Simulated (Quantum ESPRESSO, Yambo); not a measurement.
# GeH (chair-type functionalised monolayer): the gap under biaxial strain, part 2 of 2

Does PBE give the same change of gap under biaxial strain as G0W0? The case is GeH (chair-type functionalised monolayer).

Quantum ESPRESSO 7.5 and Yambo 5.3.0; PBE and many-body steps on it, plane waves. Known limits of the many-body steps: not at the basis limit; no spin-orbit coupling; bindings not settled in the k mesh.

So far. Step 7 (G0W0, strain -1 %): The gap on the mesh goes from 1.16 eV to 2.38 eV, a correction of +1.22 eV. Step 8 (Excitons, strain -1 %): The lowest state lies at 1.529 eV, 0.855 eV under the direct gap.

## Step 9: G0W0, strain +1 %

This step: G0W0 on PBE, plane waves, norm-conserving pseudopotentials.

The cell differs from the one that the last finished run ended in (a 4.030 → 4.112 Å, b 4.030 → 4.112 Å).

Contents of gw9.in:

```
HF_and_locXC
gw0
dyson
ppa
em1d
rim_cut
rim_w
RandQpts= 3000000
RandGvec= 100 RL
CUTGeo= "slab z"
RandGvecW= 9 RL
EXXRLvcs= 116 Ry
VXCRLvcs= 464 Ry
Chimod= "HARTREE"
% BndsRnXp
 1 | 92 |
%
NGsBlkXp= 379 RL
% LongDrXp
 1 | 1 | 0 |
%
% GbndRnge
 1 | 92 |
%
DysSolver= "n"
ExtendOut
PPAPntXp= 27.21138 eV
% QPkrange
 1 | 1 | 22 | 25 |
%
```

On the command line:

```
OMP_NUM_THREADS=2 mpirun -n 4 yambo -F gw9.in -J gw9 -C gw9 > gw9.log
```

Log:

```text
 Yambo, version 5.3.0

 [02] CORE Variables Setup
 =========================

  [... cell, symmetries and grids as in the set-up ...]

  [02.05] Energies & Occupations
  ==============================

  [X] === General ===
  [X] Electronic Temperature                        :  0.000000  0.000000 [eV K]
  [X] Bosonic    Temperature                        :  0.000000  0.000000 [eV K]
  [X] Finite Temperature mode                       : no
  [X] El. density                                   :  0.18482E+24 [cm-3]
[...]
Sc bands terminator                              : no
  Sx RL components                                 :   35373

  QP @ state[ 1 ] K range                          :  1  1
  QP @ state[ 1 ] b range                          :  22  25
  GF energies kind                                 : Perdew, Burke & Ernzerhof(X)+Perdew, Burke & Ernzerhof(C)
  GF WF`s kind                                     : Perdew, Burke & Ernzerhof(X)+Perdew, Burke & Ernzerhof(C)
  Xs energies kind                                 : Perdew, Burke & Ernzerhof(X)+Perdew, Burke & Ernzerhof(C)
  Xs WF`s kind                                     : Perdew, Burke & Ernzerhof(X)+Perdew, Burke & Ernzerhof(C)

 [14] Game Over & Game summary
```

This step gave:

- G0W0 gap on the points computed: 1.855 eV
- starting gap on the mesh: 0.8604 eV
- k of the valence top: 0, 0, 0
- k of the conduction bottom: 0, 0, 0
- least direct G0W0 gap on the computed points: 1.855 eV

The gap on the mesh goes from 0.86 eV to 1.86 eV, a correction of +1.00 eV.

Again on this cell's own states.

## Step 10: Excitons, strain +1 %

This step: Bethe-Salpeter equation on PBE with a scissors shift, plane waves, norm-conserving pseudopotentials.

Contents of bse10.in:

```
optics
bss
bse
em1s
dipoles
rim_cut
rim_w
RandQpts= 3000000
RandGvec= 100 RL
CUTGeo= "slab z"
RandGvecW= 9 RL
Chimod= "HARTREE"
BSKmod= "SEX"
BSEmod= "resonant"
BSSmod= "d"
BSENGexx= 30 Ry
BSENGBlk= 4 Ry
% BSEQptR
 1 | 1 |
%
% BSEBands
 22 | 24 |
%
% BEnRange
 0 | 4 | eV
%
% BDmRange
 0.05 | 0.05 | eV
%
BEnSteps= 81
% BLongDir
 1 | 0 | 0 |
%
% BndsRnXs
 1 | 52 |
%
NGsBlkXs= 4 Ry
% LongDrXs
 1 | 1 | 0 |
%
% KfnQP_E
 0.995 | 1.0 | 1.0 |
%
WRbsWF
FFTGvecs= 52 Ry
```

On the command line:

```
OMP_NUM_THREADS=2 mpirun -n 4 yambo -F bse10.in -J bse10 -C bse10 > bse10.log
```

Log:

```text
 Yambo, version 5.3.0

 [02] CORE Variables Setup
 =========================

  [... cell, symmetries and grids as in the set-up ...]

  [02.05] Energies & Occupations
  ==============================

  [X] === General ===
  [X] Electronic Temperature                        :  0.000000  0.000000 [eV K]
  [X] Bosonic    Temperature                        :  0.000000  0.000000 [eV K]
  [X] Finite Temperature mode                       : no
  [X] El. density                                   :  0.18482E+24 [cm-3]
[...]
< -Wc [G = 5,G`=0] > 0.117422E-3  0.00000 * < -Wc [G = 6,G`=0] >-0.332246E-4  0.00000
     < -Wc [G = 7,G`=0] >-0.332383E-4  0.00000 * < -Wc [G = 8,G`=0] > 0.150137E-5  0.00000
     < -Wc [G = 9,G`=0] > 0.150256E-5  0.00000

    [09.01.05.04] Screened interaction header I/O
    =============================================

    [09.01.05.05] Main kernel loop
    ==============================

    [09.01.05.06] Wave-Function Phases
    ==================================

    [BSE] WF phases found       :  70.63492 [o/o]

   [09.01.06] BSE solver(s) @q1
   ============================

   [09.01.07] Diago Solver @q1
   ===========================

 [12] Game Over & Game summary
```

Numbers from this step:

```
transitions in the window                                      : 72
direct gap of the transition levels                            : 1.855 eV
lowest state                                                   : 1.163 eV
first strong exciton (over a fiftieth of the strongest listed) : 1.163 eV
binding of the lowest state below the direct gap               : 0.6923 eV
```

The lowest state lies at 1.163 eV, 0.692 eV under the direct gap.

## Step 11: G0W0, strain -2 %

This step: G0W0 on PBE, plane waves, norm-conserving pseudopotentials.

The cell differs from the one that the last finished run ended in (a 4.112 → 3.989 Å, b 4.112 → 3.989 Å).

gw3.in is the same as gw9.in of step 9.

On the command line:

```
OMP_NUM_THREADS=2 mpirun -n 4 yambo -F gw3.in -J gw3 -C gw3 > gw3.log
```

Log:

```text
 Yambo, version 5.3.0

 [02] CORE Variables Setup
 =========================

  [... cell, symmetries and grids as in the set-up ...]

  [02.05] Energies & Occupations
  ==============================

  [X] === General ===
  [X] Electronic Temperature                        :  0.000000  0.000000 [eV K]
  [X] Bosonic    Temperature                        :  0.000000  0.000000 [eV K]
  [X] Finite Temperature mode                       : no
  [X] El. density                                   :  0.19631E+24 [cm-3]
[...]
Sc bands terminator                              : no
  Sx RL components                                 :   33309

  QP @ state[ 1 ] K range                          :  1  1
  QP @ state[ 1 ] b range                          :  22  25
  GF energies kind                                 : Perdew, Burke & Ernzerhof(X)+Perdew, Burke & Ernzerhof(C)
  GF WF`s kind                                     : Perdew, Burke & Ernzerhof(X)+Perdew, Burke & Ernzerhof(C)
  Xs energies kind                                 : Perdew, Burke & Ernzerhof(X)+Perdew, Burke & Ernzerhof(C)
  Xs WF`s kind                                     : Perdew, Burke & Ernzerhof(X)+Perdew, Burke & Ernzerhof(C)

 [14] Game Over & Game summary
```

This step gave:

```
G0W0 gap on the points computed              : 2.626 eV
starting gap on the mesh                     : 1.318 eV
k of the valence top                         : 0, 0, 0
k of the conduction bottom                   : 0, 0, 0
least direct G0W0 gap on the computed points : 2.626 eV
```

The gap on the mesh goes from 1.32 eV to 2.63 eV, a correction of +1.31 eV.

Again on this cell's own states.

## Step 12: Excitons, strain -2 %

This step: Bethe-Salpeter equation on PBE with a scissors shift, plane waves, norm-conserving pseudopotentials.

bse4.in, as its differences from bse10.in of step 10:

```diff
@@ -24,3 +24,3 @@
 % BEnRange
- 0 | 4 | eV
+ 0 | 5 | eV
 %
@@ -29,3 +29,3 @@
 %
-BEnSteps= 81
+BEnSteps= 101
 % BLongDir
@@ -34,3 +34,3 @@
 % BndsRnXs
- 1 | 52 |
+ 1 | 50 |
 %
@@ -41,3 +41,3 @@
 % KfnQP_E
- 0.995 | 1.0 | 1.0 |
+ 1.308 | 1.0 | 1.0 |
 %
```

On the command line:

```
OMP_NUM_THREADS=2 mpirun -n 4 yambo -F bse4.in -J bse4 -C bse4 > bse4.log
```

Log:

```text
 Yambo, version 5.3.0

 [02] CORE Variables Setup
 =========================

  [... cell, symmetries and grids as in the set-up ...]

  [02.05] Energies & Occupations
  ==============================

  [X] === General ===
  [X] Electronic Temperature                        :  0.000000  0.000000 [eV K]
  [X] Bosonic    Temperature                        :  0.000000  0.000000 [eV K]
  [X] Finite Temperature mode                       : no
  [X] El. density                                   :  0.19631E+24 [cm-3]
[...]
< -Wc [G = 5,G`=0] > 0.120946E-3  0.00000 * < -Wc [G = 6,G`=0] >-0.295227E-4  0.00000
     < -Wc [G = 7,G`=0] >-0.295363E-4  0.00000 * < -Wc [G = 8,G`=0] > 0.655710E-6  0.00000
     < -Wc [G = 9,G`=0] > 0.656776E-6  0.00000

    [09.01.05.04] Screened interaction header I/O
    =============================================

    [09.01.05.05] Main kernel loop
    ==============================

    [09.01.05.06] Wave-Function Phases
    ==================================

    [BSE] WF phases found       :  70.63492 [o/o]

   [09.01.06] BSE solver(s) @q1
   ============================

   [09.01.07] Diago Solver @q1
   ===========================

 [12] Game Over & Game summary
```

Numbers from this step:

```yaml
transitions_in_the_window: 72
direct_gap_of_the_transition_levels: 2.626 eV
lowest_state: 1.711 eV
first_strong_exciton_over_a_fiftieth_of_the_strongest_listed: 1.711 eV
binding_of_the_lowest_state_below_the_direct_gap: 0.9151 eV
```

The lowest state lies at 1.711 eV, 0.915 eV under the direct gap.

## Step 13: G0W0, strain +2 %

This step: G0W0 on PBE, plane waves, norm-conserving pseudopotentials.

The cell differs from the one that the last finished run ended in (a 3.989 → 4.152 Å, b 3.989 → 4.152 Å).

gw5.in is the same as gw3.in of step 11.

On the command line:

```
OMP_NUM_THREADS=2 mpirun -n 4 yambo -F gw5.in -J gw5 -C gw5 > gw5.log
```

Log:

```text
 Yambo, version 5.3.0

 [02] CORE Variables Setup
 =========================

  [... cell, symmetries and grids as in the set-up ...]

  [02.05] Energies & Occupations
  ==============================

  [X] === General ===
  [X] Electronic Temperature                        :  0.000000  0.000000 [eV K]
  [X] Bosonic    Temperature                        :  0.000000  0.000000 [eV K]
  [X] Finite Temperature mode                       : no
  [X] El. density                                   :  0.18122E+24 [cm-3]
[...]
Sc bands terminator                              : no
  Sx RL components                                 :   36309

  QP @ state[ 1 ] K range                          :  1  1
  QP @ state[ 1 ] b range                          :  22  25
  GF energies kind                                 : Perdew, Burke & Ernzerhof(X)+Perdew, Burke & Ernzerhof(C)
  GF WF`s kind                                     : Perdew, Burke & Ernzerhof(X)+Perdew, Burke & Ernzerhof(C)
  Xs energies kind                                 : Perdew, Burke & Ernzerhof(X)+Perdew, Burke & Ernzerhof(C)
  Xs WF`s kind                                     : Perdew, Burke & Ernzerhof(X)+Perdew, Burke & Ernzerhof(C)

 [14] Game Over & Game summary
```

This step gave:

- G0W0 gap on the points computed: 1.570 eV
- starting gap on the mesh: 0.7169 eV
- k of the valence top: 0, 0, 0
- k of the conduction bottom: 0, 0, 0
- least direct G0W0 gap on the computed points: 1.570 eV

The gap on the mesh goes from 0.72 eV to 1.57 eV, a correction of +0.85 eV.

Again on this cell's own states.

## Step 14: Excitons, strain +2 %

This step: Bethe-Salpeter equation on PBE with a scissors shift, plane waves, norm-conserving pseudopotentials.

bse6.in, as its differences from bse4.in of step 12:

```diff
@@ -24,3 +24,3 @@
 % BEnRange
- 0 | 5 | eV
+ 0 | 4 | eV
 %
@@ -29,3 +29,3 @@
 %
-BEnSteps= 101
+BEnSteps= 81
 % BLongDir
@@ -34,3 +34,3 @@
 % BndsRnXs
- 1 | 50 |
+ 1 | 53 |
 %
@@ -41,3 +41,3 @@
 % KfnQP_E
- 1.308 | 1.0 | 1.0 |
+ 0.853 | 1.0 | 1.0 |
 %
```

On the command line:

```
OMP_NUM_THREADS=2 mpirun -n 4 yambo -F bse6.in -J bse6 -C bse6 > bse6.log
```

Log:

```text
 Yambo, version 5.3.0

 [02] CORE Variables Setup
 =========================

  [... cell, symmetries and grids as in the set-up ...]

  [02.05] Energies & Occupations
  ==============================

  [X] === General ===
  [X] Electronic Temperature                        :  0.000000  0.000000 [eV K]
  [X] Bosonic    Temperature                        :  0.000000  0.000000 [eV K]
  [X] Finite Temperature mode                       : no
  [X] El. density                                   :  0.18122E+24 [cm-3]
[...]
< -Wc [G = 5,G`=0] > 0.116389E-3  0.00000 * < -Wc [G = 6,G`=0] >-0.342238E-4  0.00000
     < -Wc [G = 7,G`=0] >-0.342372E-4  0.00000 * < -Wc [G = 8,G`=0] > 0.171420E-5  0.00000
     < -Wc [G = 9,G`=0] > 0.171538E-5  0.00000

    [09.01.05.04] Screened interaction header I/O
    =============================================

    [09.01.05.05] Main kernel loop
    ==============================

    [09.01.05.06] Wave-Function Phases
    ==================================

    [BSE] WF phases found       :  70.63492 [o/o]

   [09.01.06] BSE solver(s) @q1
   ============================

   [09.01.07] Diago Solver @q1
   ===========================

 [12] Game Over & Game summary
```

This step gave:

- transitions in the window: 72
- direct gap of the transition levels: 1.570 eV
- lowest state: 0.9830 eV
- first strong exciton (over a fiftieth of the strongest listed): 0.9830 eV
- binding of the lowest state below the direct gap: 0.5869 eV

The lowest state lies at 0.983 eV, 0.587 eV under the direct gap.

## Step 15: The series

One mesh (6×6×1), Godby-Needs plasmon pole, 92 bands in every cell; biaxial strain per length. Bindings count from the shifted direct gap of the exciton run.

```
strain (%)  PBE gap (eV)  G0W0 gap (eV)  least direct G0W0 gap (eV)  G0W0 edges  lowest exciton (eV)  binding (eV)
        -2         1.318          2.626                       2.626      Γ to Γ                1.711         0.915
        -1         1.162          2.384                       2.384      Γ to Γ                1.529         0.855
        +0         1.009          2.126                       2.126      Γ to Γ                1.344         0.782
        +1         0.860          1.855                       1.855      Γ to Γ                1.163         0.692
        +2         0.717          1.570                       1.570      Γ to Γ                0.983         0.587
```

## Step 16: What came out

```yaml
slope_under_compression: −154 (PBE) and −250 (G0W0) meV per %
slope_under_tension: −146 (PBE) and −278 (G0W0) meV per %
gw_settings_unstrained_cell: 6×6×1 mesh, 92 bands
known_limits: not at the basis limit; no spin-orbit coupling
```

On the side of compression the slopes of gap against strain are −154 (PBE) and −250 (G0W0) meV per %. On the side of tension the slopes of gap against strain are −146 (PBE) and −278 (G0W0) meV per %. The lowest exciton goes from 1.71 eV to 0.98 eV and its binding from 0.92 eV to 0.59 eV, on one mesh that does not settle the binding. Gaps are read on the mesh, so a valley between its points is missed. Bands and cutoff are finite, so the gap is not at the basis limit. The miss can reach some tenths of an eV and take either sign; the mesh is an error of its own. In the G0W0 run levels were corrected at 1 k point alone, so a gap called «on the mesh» is the least over those, and an edge elsewhere would be missed. The many-body steps are scalar-relativistic: spin-orbit coupling is not in them.

[Paths, hosts, dates, memory and timing lines, banners, echoed tables and standing remarks are left out of the program output.]

[Logs are printed without paths, hosts, clocks, repeated set-up lines and the standing remarks that a program may print on its own settings, such as how far it seeks lower states.]

[Runs of the session that timed out or met a known fault of the program may be left out.]

[Hosts, paths, dates, database ids (printed as entryN), source tags and the programs' standing remarks are cut or masked in the printed files.]
